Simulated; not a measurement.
**H-GeGe-H chair bilayer (AA) in a perpendicular field**

Aim: how the H-GeGe-H chair bilayer (AA) screens a field along its normal, and what the field does to its bands. A positive field points along +c.

Method: plane-wave DFT, PBE-D3(BJ), built-in PAW.

**1. Set-up**

The cell holds 8 atoms: 4 H and 4 Ge. Its edges and angles: a = 3.960 Å, b = 3.960 Å, c = 50.840 Å, α = 90.0°, β = 90.0°, γ = 120.0°. Regions: layer 1: H-GeGe-H chair, 4 atoms (2 H and 2 Ge); layer 2: H-GeGe-H chair, 4 atoms (2 H and 2 Ge). Vacuum lies along c.

Coordinates:

```cif
data_structure
_symmetry_space_group_name_H-M 'P 1'
_symmetry_Int_Tables_number 1
_cell_length_a 3.9600
_cell_length_b 3.9600
_cell_length_c 50.8400
_cell_angle_alpha 90.000
_cell_angle_beta 90.000
_cell_angle_gamma 120.000
_cell_volume 690.44
loop_
_atom_site_label
_atom_site_type_symbol
_atom_site_fract_x
_atom_site_fract_y
_atom_site_fract_z
_atom_site_occupancy
H1 H 0.66667 0.33333 0.40224 1
Ge2 Ge 0.66667 0.33333 0.43194 1
Ge3 Ge 0.33333 0.66667 0.44768 1
H4 H 0.33333 0.66667 0.47738 1
H5 H 0.66667 0.33333 0.52262 1
Ge6 Ge 0.66667 0.33333 0.55232 1
Ge7 Ge 0.33333 0.66667 0.56806 1
H8 H 0.33333 0.66667 0.59776 1
```

**2. Relaxing the slab**

The starting cell is a guess, so the in-plane lattice and the atoms are relaxed first, with the slab cut off from its images along the normal.

Input file input.yaml:

```yaml
crystal:
  lattice:
    - [3.96, 0.0, 0.0]
    - [-1.98, 3.429460599, 0.0]
    - [0.0, 0.0, 50.8399999975]
  atoms:
    - { symbol: H, position: [0.6666666667, 0.3333333333, 0.4022423289] }
    - { symbol: Ge, position: [0.6666666667, 0.3333333333, 0.4319433517] }
    - { symbol: Ge, position: [0.3333333333, 0.6666666667, 0.4476789929] }
    - { symbol: H, position: [0.3333333333, 0.6666666667, 0.4773800157] }
    - { symbol: H, position: [0.6666666667, 0.3333333333, 0.5226199843] }
    - { symbol: Ge, position: [0.6666666667, 0.3333333333, 0.5523210071] }
    - { symbol: Ge, position: [0.3333333333, 0.6666666667, 0.5680566483] }
    - { symbol: H, position: [0.3333333333, 0.6666666667, 0.5977576711] }
  periodic: [true, true, false]
kpoints:
  mp_grid: { grid: [12, 12, 1] }
hamiltonian:
  xc: pbe
  dispersion: d3bj
scf:
  occupations: { method: fermi_dirac, width: 0.05 }
  convergence: { dr2_threshold: 1.0e-09 }
relax:
  f_tol: 0.004
  max_steps: 90
  cell: {}
output:
  write_potential: true
  write_density: true
  volumetric_format: npy
```

Command:

```console
dft run input.yaml --threads 2 --pin off --max-ram 3072MiB --backend cpu --events-out ev --progress --plain --runs-dir out
```

Numbers of over 12 decimals in the logs are rounded to 6 here.

The program printed:

```text
Warning: relax.cell: scf.convergence.dr2_threshold = 1e-9 eV is looser than the 2.01205421742e-10 eV advised for a relaxation that steers and ends on the stress (1e-10 eV for each atom of the cell: 8, times the square of relax.cell.stress_2d_tol = 0.05 N/m over 19.9 Å (the atoms' height at the walk's start and 5 Å past either face), 2.508e-2 GPa, over a crystal's default 0.05). What an SCF threshold leaves in a stress goes as its square root, and in the free energy as the threshold itself, and one threshold admits the most on a small cell: [figures from the program's tests cut] Set scf.convergence.dr2_threshold to 2.01205421742e-10 eV or tighter. [rest of the remark cut]
Engine: dft, aarch64-unknown-linux-gnu
Pseudopotentials: kind: paw
Pseudopotential: H, paw, valence charge 1, recommended cutoff 420 eV (normal), H.paw
Pseudopotential: Ge, paw, valence charge 14, recommended cutoff 420 eV (normal), Ge.paw
Functional definition: PBE
  parameter kappa = 0.804
  parameter beta = 0.066725
  exchange = pbe_x(kappa = kappa, mu = beta*pi^2/3)
  correlation = pbe_c(beta = beta)
Crystal: 8 atoms, lattice volume = 690.441 Å³
Basis set: ecut = 420 eV, 13669 PW (Γ), exchange–correlation on 54×54×720 points (8 copies of the dense FFT grid, shifted against one another)
Bands: 38, of which v1, the nominal top of the filled ones, is band 30 counted from 1 (29 counted from 0)
Symmetry: 12 space group operations
Space group: P-3m1 (ITA 164), of the structure as read, at distance tolerance 8.8e-5 Å
k-points: 19 of 144
Non-local potential: H, projectors of the file, l = 0: 2, l = 1: 1
Non-local potential: Ge, projectors of the file, l = 0: 2, l = 1: 2, l = 2: 3, l = 3: 1
PAW form: soft (Blöchl's): semilocal exchange-correlation on the pseudo side does not see the compensation charge
PAW one-centre angular grid: H, 110 points (default); XC on 64 Gauss nodes
PAW one-centre angular grid: Ge, 590 points (default); XC on 64 Gauss nodes
Initial density: superposition of atomic densities (neutral atoms: chi_scale 0, normalization atom), corrected by the library's trained network
Initial wavefunctions: pseudopotential atomic-orbital guess
Functional: x = pbe(κ = 0.804, μ = 0.219515), c = pbe(β = 0.066725)
SCF iter   1: F=—  HF=-17243.287163 eV  |F-HF|=—  |Δ(HF+E_count)|=         —  Δρ=6.69e-4  dr2=8.00e-3  ethr=1.77e-3  ⟨swp⟩=10.7  Hψ=3820  notcnv=0  defer=5
preconditioner: auto → Resta (q_TF=auto, 1.816 Å⁻¹)  ε∞=1.5  [insulator: Δε(μ)=1.391 eV  Ē_g=9.389 eV  σ=0.050 eV  W_gap=1.00  n_scr=28 (ndim 8)  ℏωp=6.3 eV  f_vac=0.777  D(μ)=0.00/eV (n_scr^D=0)  ε∞_Penn≈1.5  vacuum switching on, ρ_ref=6.4e-3 e/Å³]
SCF iter   2: F=—  HF=-17243.284100 eV  |F-HF|=—  |Δ(HF+E_count)|=   3.06e-3  Δρ=4.55e-4  dr2=3.00e-3  ethr=1.33e-5  ⟨swp⟩=3.1  Hψ=1740  notcnv=0  defer=46
SCF iter   3: F=—  HF=-17243.284346 eV  |F-HF|=—  |Δ(HF+E_count)|=   2.46e-4  Δρ=1.68e-4  dr2=7.63e-4  ethr=5.00e-6  ⟨swp⟩=2.2  Hψ=1293  notcnv=0  defer=46
SCF iter   4: F=—  HF=-17243.285068 eV  |F-HF|=—  |Δ(HF+E_count)|=   7.23e-4  Δρ=1.28e-4  dr2=1.84e-4  ethr=1.27e-6  ⟨swp⟩=2.7  Hψ=1301  notcnv=0  defer=46
SCF iter   5: F=—  HF=-17243.285209 eV  |F-HF|=—  |Δ(HF+E_count)|=   1.40e-4  Δρ=6.41e-5  dr2=2.32e-5  ethr=3.07e-7  ⟨swp⟩=3.2  Hψ=1366  notcnv=0  defer=46
SCF iter   6: F=—  HF=-17243.285143 eV  |F-HF|=—  |Δ(HF+E_count)|=   6.52e-5  Δρ=1.36e-5  dr2=1.03e-6  ethr=3.87e-8  ⟨swp⟩=2.2  Hψ=1269  notcnv=0  defer=46
SCF iter   7: F=—  HF=-17243.285158 eV  |F-HF|=—  |Δ(HF+E_count)|=   1.52e-5  Δρ=3.90e-6  dr2=6.73e-8  ethr=1.71e-9  ⟨swp⟩=2.9  Hψ=1405  notcnv=0  defer=45
SCF iter   8: F=—  HF=-17243.285159 eV  |F-HF|=—  |Δ(HF+E_count)|=   4.70e-7  Δρ=1.26e-6  dr2=7.65e-9  ethr=1.12e-10  ⟨swp⟩=2.9  Hψ=1343  notcnv=0  defer=45
SCF iter   9: F=-17243.285159 eV  HF=-17243.285159 eV  |F-HF|=5.10e-9  |Δ(HF+E_count)|=   1.27e-7  Δρ=2.77e-7  dr2=3.69e-10  ethr=1.67e-12  ⟨swp⟩=8.1  Hψ=5080  notcnv=0
SCF 1 converged in 9 iterations: F = -17243.285159 eV  dr2 = 3.69e-10
  greatest PAW one-centre occupation: 0.998 electrons in one spin orbital (limit 2), on the Ge atom at site 5 (counted from 0), in its partial waves of l = 2
relax step   1: F+E_penalty+E_count = -17243.28515909 eV  Δ(F+E_penalty+E_count) = +0.000e0 eV  max|allowed force component| = 7.476e-1 eV/Å  Δτ_max = 0.0000 Å  P = +2.136 N/m  Ω = 690.441 Å³  fix = [c, alpha, beta]  reactions: c +0.000 N/m  (9 SCF iters, accepted)
Crystal: 8 atoms, lattice volume = 711.550 Å³
Basis set: ecut = 420 eV, 13981 PW (Γ), exchange–correlation on 54×54×720 points (8 copies of the dense FFT grid, shifted against one another)
Initial density: handed on by an earlier stage of this run
Initial wavefunctions: those handed on with the density
iter 1 solved again at ethr=6.30e-4 eV; its pass at ethr=3.10e-3 eV (dr2=3.78e-1 eV) is discarded
SCF iter   1: F=—  HF=-17243.432008 eV  |F-HF|=—  |Δ(HF+E_count)|=         —  Δρ=9.25e-3  dr2=3.94e-1  ethr=6.30e-4  ⟨swp⟩=2.1  Hψ=4063  notcnv=0
preconditioner: auto → Resta (q_TF=auto, 1.807 Å⁻¹)  ε∞=1.4  [insulator: Δε(μ)=1.112 eV  Ē_g=9.285 eV  σ=0.050 eV  W_gap=1.00  n_scr=34 (ndim 8)  ℏωp=6.2 eV  f_vac=0.787  D(μ)=0.00/eV (n_scr^D=0)  ε∞_Penn≈1.4  vacuum switching on, ρ_ref=6.3e-3 e/Å³]
SCF iter   2: F=—  HF=-17243.395255 eV  |F-HF|=—  |Δ(HF+E_count)|=   3.68e-2  Δρ=3.73e-3  dr2=1.09e-1  ethr=6.30e-4  ⟨swp⟩=4.5  Hψ=1307  notcnv=0  defer=2
SCF iter   3: F=—  HF=-17243.387857 eV  |F-HF|=—  |Δ(HF+E_count)|=   7.40e-3  Δρ=2.56e-3  dr2=6.08e-2  ethr=1.82e-4  ⟨swp⟩=4.5  Hψ=1588  notcnv=0  defer=15
SCF iter   4: F=—  HF=-17243.379708 eV  |F-HF|=—  |Δ(HF+E_count)|=   8.15e-3  Δρ=2.48e-4  dr2=4.37e-4  ethr=1.01e-4  ⟨swp⟩=3.4  Hψ=1143  notcnv=0  defer=29
SCF iter   5: F=—  HF=-17243.379582 eV  |F-HF|=—  |Δ(HF+E_count)|=   1.26e-4  Δρ=8.63e-5  dr2=6.47e-5  ethr=7.29e-7  ⟨swp⟩=3.0  Hψ=1363  notcnv=0  defer=29
SCF iter   6: F=—  HF=-17243.379506 eV  |F-HF|=—  |Δ(HF+E_count)|=   7.57e-5  Δρ=2.91e-5  dr2=5.13e-6  ethr=1.08e-7  ⟨swp⟩=2.6  Hψ=1291  notcnv=0  defer=29
SCF iter   7: F=—  HF=-17243.379523 eV  |F-HF|=—  |Δ(HF+E_count)|=   1.74e-5  Δρ=6.70e-6  dr2=1.91e-7  ethr=8.56e-9  ⟨swp⟩=3.1  Hψ=1096  notcnv=0  defer=29
SCF iter   8: F=—  HF=-17243.379523 eV  |F-HF|=—  |Δ(HF+E_count)|=   1.46e-7  Δρ=1.45e-6  dr2=1.11e-8  ethr=3.19e-10  ⟨swp⟩=2.7  Hψ=1378  notcnv=0  defer=29
SCF iter   9: F=—  HF=-17243.379523 eV  |F-HF|=—  |Δ(HF+E_count)|=   6.00e-8  Δρ=4.70e-7  dr2=2.32e-9  ethr=1.67e-12  ⟨swp⟩=10.3  Hψ=4701  notcnv=0
[...]
relax step  11: F+E_penalty+E_count = -17243.43874482 eV  Δ(F+E_penalty+E_count) = -1.885e-5 eV  max|allowed force component| = 3.381e-5 eV/Å  Δτ_max = 0.0002 Å  P = -0.001 N/m  Ω = 720.688 Å³  energy of the carried Pulay correction = -2.948e-3 eV  fix = [c, alpha, beta]  reactions: c -0.000 N/m  (5 SCF iters, accepted)
Basis set: ecut = 420 eV, 14089 PW (Γ), exchange–correlation on 60×60×720 points (8 copies of the dense FFT grid, shifted against one another)
Initial wavefunctions: pseudopotential atomic-orbital guess (no wavefunctions were taken with the density)
iter 1 solved again at ethr=5.91e-7 eV; its pass at ethr=3.10e-3 eV (dr2=3.55e-4 eV) is discarded
SCF iter   1: F=—  HF=-17243.382379 eV  |F-HF|=—  |Δ(HF+E_count)|=         —  Δρ=4.93e-4  dr2=6.65e-5  ethr=5.91e-7  ⟨swp⟩=4.2  Hψ=6046  notcnv=0
preconditioner: auto → Resta (q_TF=auto, 1.803 Å⁻¹)  ε∞=1.5  [insulator: Δε(μ)=0.973 eV  Ē_g=9.216 eV  σ=0.050 eV  W_gap=1.00  n_scr=46 (ndim 8)  ℏωp=6.2 eV  f_vac=0.797  D(μ)=0.00/eV (n_scr^D=0)  ε∞_Penn≈1.5  vacuum switching on, ρ_ref=6.2e-3 e/Å³]
SCF iter   2: F=—  HF=-17243.420589 eV  |F-HF|=—  |Δ(HF+E_count)|=   3.82e-2  Δρ=2.47e-4  dr2=2.95e-5  ethr=1.11e-7  ⟨swp⟩=2.9  Hψ=1147  notcnv=0
SCF iter   3: F=—  HF=-17243.434622 eV  |F-HF|=—  |Δ(HF+E_count)|=   1.40e-2  Δρ=1.27e-4  dr2=1.02e-5  ethr=4.92e-8  ⟨swp⟩=2.9  Hψ=1123  notcnv=0
SCF iter   4: F=—  HF=-17243.440157 eV  |F-HF|=—  |Δ(HF+E_count)|=   5.53e-3  Δρ=5.37e-5  dr2=1.66e-6  ethr=1.70e-8  ⟨swp⟩=3.1  Hψ=1113  notcnv=0  defer=4
SCF iter   5: F=—  HF=-17243.441699 eV  |F-HF|=—  |Δ(HF+E_count)|=   1.54e-3  Δρ=1.67e-5  dr2=2.43e-7  ethr=2.77e-9  ⟨swp⟩=2.9  Hψ=1037  notcnv=0  defer=10
SCF iter   6: F=—  HF=-17243.441959 eV  |F-HF|=—  |Δ(HF+E_count)|=   2.60e-4  Δρ=2.97e-6  dr2=7.96e-9  ethr=4.05e-10  ⟨swp⟩=3.7  Hψ=1376  notcnv=0  defer=12
SCF iter   7: F=—  HF=-17243.441979 eV  |F-HF|=—  |Δ(HF+E_count)|=   1.94e-5  Δρ=4.61e-7  dr2=1.21e-9  ethr=1.33e-11  ⟨swp⟩=3.9  Hψ=1395  notcnv=0  defer=13
iter 8 met the thresholds in force, and the SCF goes on: an eigenvalue changes by 1.08 meV, over its tolerance of 1.06 meV (output.eigenvalues, Limitations)
SCF iter   8: F=-17243.441980 eV  HF=-17243.441980 eV  |F-HF|=3.81e-8  |Δ(HF+E_count)|=   9.46e-7  Δρ=1.35e-7  dr2=1.50e-10  ethr=1.67e-12  ⟨swp⟩=18.5  Hψ=5085  notcnv=0
iter 9 met the thresholds in force, and the SCF goes on: an eigenvalue changes by 1.20 meV, over its tolerance of 1.01 meV (output.eigenvalues, Limitations)
SCF iter   9: F=-17243.441980 eV  HF=-17243.441980 eV  |F-HF|=7.59e-9  |Δ(HF+E_count)|=   3.07e-8  Δρ=2.70e-8  dr2=1.01e-11  ethr=1.00e-12  ⟨swp⟩=6.1  Hψ=3829  notcnv=0
Mixer restart at iter 9: flushing history
SCF iter  10: F=-17243.441980 eV  HF=-17243.441980 eV  |F-HF|=3.35e-10  |Δ(HF+E_count)|=   7.27e-9  Δρ=3.50e-8  dr2=5.09e-11  ethr=1.00e-12  ⟨swp⟩=6.8  Hψ=3633  notcnv=0
SCF 12 converged in 10 iterations: F = -17243.441980 eV  dr2 = 5.09e-11
relax step  12: F+E_penalty+E_count = -17243.44197967 eV  Δ(F+E_penalty+E_count) = -3.235e-3 eV  max|allowed force component| = 7.698e-4 eV/Å  Δτ_max = 0.0000 Å  P = +0.020 N/m  Ω = 720.688 Å³  fix = [c, alpha, beta]  reactions: c +0.000 N/m  stress off target by 1.98e-2 N/m on what of the cell is left free  SCF on the basis re-selected at this cell (its energy is not comparable with the rows above)  (10 SCF iters)
basis re-selected at this cell: Δ(F+E_penalty+E_count) = -3.235e-3 eV, ΔP = +0.021 N/m vs the last step (what re-selecting the basis moved, of the pressure what is left beyond the Pulay correction that the steps carried, after the strain that the cell walked since its last selection, with what the two solves' SCF thresholds leave and, on support functions, any second-order correction that the steps lacked; it is no measure of the basis error at this ecutwfc). The dense FFT grid was sized anew with the basis: this SCF ran on 30×30×360 points, the steps before it on 27×27×360, so part of this shift can come from that change (see relax.cell in the input reference). [rest of the remark cut]
WARN: The output density's exchange-correlation potential varies sharply where the density is thin. Do not read a vacuum level from v_tot or v_xc, or from such a field of the output density. On a cell that repeats whose density bears no net charge and no dipole along the vacuum's axis use v_es (v_loc + v_h of the components); under efield.dipole_correction with no amplitude use v_es + v_field, which holds any externa [...]
SCF converged after 10 iterations
an eigenvalue changed by more than its tolerance at an iteration that met the thresholds in force, so the SCF went on 2 times, its first undamped step at iteration 9: the last check found none over its tolerance
Free energy (F): -17243.441980 eV
Harris-Foulkes:  -17243.441980 eV  (|F-HF|=3.35e-10)
Internal energy: -17243.441978 eV  (E = F + TS)
E sigma→0 (E₀):  -17243.441979 eV
Entropy (-TS):   -0.000002 eV (-0.000 meV/atom)
Fermi energy:    -4.377685 eV
--- Per-component energies (eV) ---
  E_band       = -1346.881426
  E_kinetic    = 497.270452
  E_local      = -236436.396459  (includes V_loc(G=0)·N_el)
  E_nonlocal   = 1683.413947
  E_hartree    = 117235.592487
  E_xc         = -336.142824
  E_vxc        = -302.026736  (∫ρ·V_xc dr)
  E_paw        = -8084.835115  (= ΣΔE_a)
  E_vpaw       = -1260.325157  (= ΣTr[D̂ρ^β])
  E_aug_tail   = -0.003768  (compensation charges beyond the density's cutoff)
  E_ewald      = 108198.521760
  E_disp       = -0.862459  (pairwise vdW)
  E_smearing   = -0.000002  (= −TS)
  E_closure    = -0.000000  (closes the sum)
  Σ components = -17243.441980   (vs F -17243.441980, Δ=0.00e0)
--- Forces (eV/Å), atoms counted from 1 ---
  atom   1  H      0.00000000    -0.00000000     0.00069360
  atom   2  Ge     0.00000000     0.00000000    -0.00053779
  atom   3  Ge     0.00000000    -0.00000000     0.00049839
  atom   4  H      0.00000000     0.00000000    -0.00076983
  atom   5  H      0.00000000    -0.00000000     0.00076983
  atom   6  Ge     0.00000000     0.00000000    -0.00049839
  atom   7  Ge     0.00000000    -0.00000000     0.00053779
  atom   8  H      0.00000000     0.00000000    -0.00069360
  max |Σ_I F_I| component: 7.23e-20 eV/Å
--- 2D stress c σ (N/m, compression-positive) ---
        0.019818       0.000000       0.000000
       -0.000000       0.019818       0.000000
        0.000000       0.000000       0.000000
  P = ½ c Tr σ = 0.0198 N/m
--- Band table (eV; the first three rows and the last of 19) ---
  k-point 0: bands = [... 26 lower, -4.9470, -4.9470, -4.8943, -4.8943, -3.9166, -3.6355, -1.0494, -0.7900, ... 4 higher]
  k-point 1: bands = [... 26 lower, -5.8250, -5.6827, -5.1054, -5.0507, -3.0632, -2.9325, -1.1330, -0.9637, ... 4 higher]
  k-point 2: bands = [... 26 lower, -6.9634, -6.5639, -5.4684, -5.4102, -2.5344, -2.3908, -1.0732, -0.7363, ... 4 higher]
  k-point 18: bands = [... 26 lower, -8.2128, -8.1248, -7.7247, -7.7247, -1.1158, -0.9118, -0.9118, -0.0580, ... 4 higher]
  the weakly bound empty levels are not read free of the cell's end (no_gap_told)
--- Relaxed structure (11 steps of the walk, 10 accepted, 1 SCFs on fresh bases) ---
  F+E_penalty+E_count = -17243.44197967 eV   max|allowed force component| = 7.698e-4 eV/Å   (the final SCF, on the basis selected at the relaxed cell)
  cell:  # Å, volume = 720.6882 Å³
    - [4.045811, 0, 0]
    - [-2.022906, 3.503775, 0]
    - [0, 0, 50.8399999975]
  atoms:
    - { symbol: H, position: [0.666667, 0.333333, 0.414490] }
    - { symbol: Ge, position: [0.666667, 0.333333, 0.444990] }
    - { symbol: Ge, position: [0.333333, 0.666667, 0.459467] }
    - { symbol: H, position: [0.333333, 0.666667, 0.489895] }
    - { symbol: H, position: [0.666667, 0.333333, 0.510105] }
    - { symbol: Ge, position: [0.666667, 0.333333, 0.540533] }
    - { symbol: Ge, position: [0.333333, 0.666667, 0.555010] }
    - { symbol: H, position: [0.333333, 0.666667, 0.585510] }
```

Elapsed: 6.3 min, on 2 threads of Arm Neoverse N1, shared host; peak memory 1.1 GiB.

Relaxation path:

```csv
step,energy less that of the first step (eV),largest force component (eV/Å),volume (Å³)
1,0.0000,0.7476,690.44
2,-0.0944,0.2133,711.55
3,-0.1218,0.0938,723.04
4,-0.1435,0.1016,725.18
5,-0.1519,0.0550,722.05
6,-0.1507,0.1422,714.92
7,-0.1532,0.0082,721.23
8,-0.1535,0.0175,719.21
9,-0.1536,0.0090,720.66
10,-0.1536,0.0049,720.85
11,-0.1536,0.0000,720.69
12*,-0.1568,0.0008,720.69
```

Relaxation steps marked * repeat the geometry before them on a plane-wave basis chosen anew for their cell, so energy and pressure can jump there. Relaxation step 6 was tried and not accepted.

Forces are held to the 12 operations that the run works with; a distortion that breaks them can't arise in this run.

```csv
cell as run,before,after,change
a (Å),3.960,4.046,+2.2 %
b (Å),3.960,4.046,+2.2 %
```

The atoms that moved most (Å, along periodic axes as changes of fractional coordinates times the final cell, across vacuum about the mean position):

```csv
atom,dx,dy,dz,length
Ge2,0.000,0.000,0.663,0.663
Ge7,0.000,0.000,-0.663,0.663
H5,0.000,0.000,-0.636,0.636
H4,0.000,0.000,0.636,0.636
H1,0.000,0.000,0.623,0.623
H8,0.000,0.000,-0.623,0.623
Ge6,0.000,0.000,-0.599,0.599
Ge3,0.000,0.000,0.599,0.599
```

The lattice constant a goes from 3.960 to 4.046 Å.

[end of part 1 of 2]

[Logs are printed without paths, hosts, clocks, repeated set-up lines and the standing remarks that a program may print on its own settings, such as how far it seeks lower states.]

[Hosts, paths, dates, database ids (printed as entryN), source tags and the programs' standing remarks are cut or masked in the printed files.]

[Maps of the electrostatic potential energy from the program leave out the sawtooth potential of an applied field or a dipole correction, so their vacuum need not be flat; planar profiles and work functions include it.]
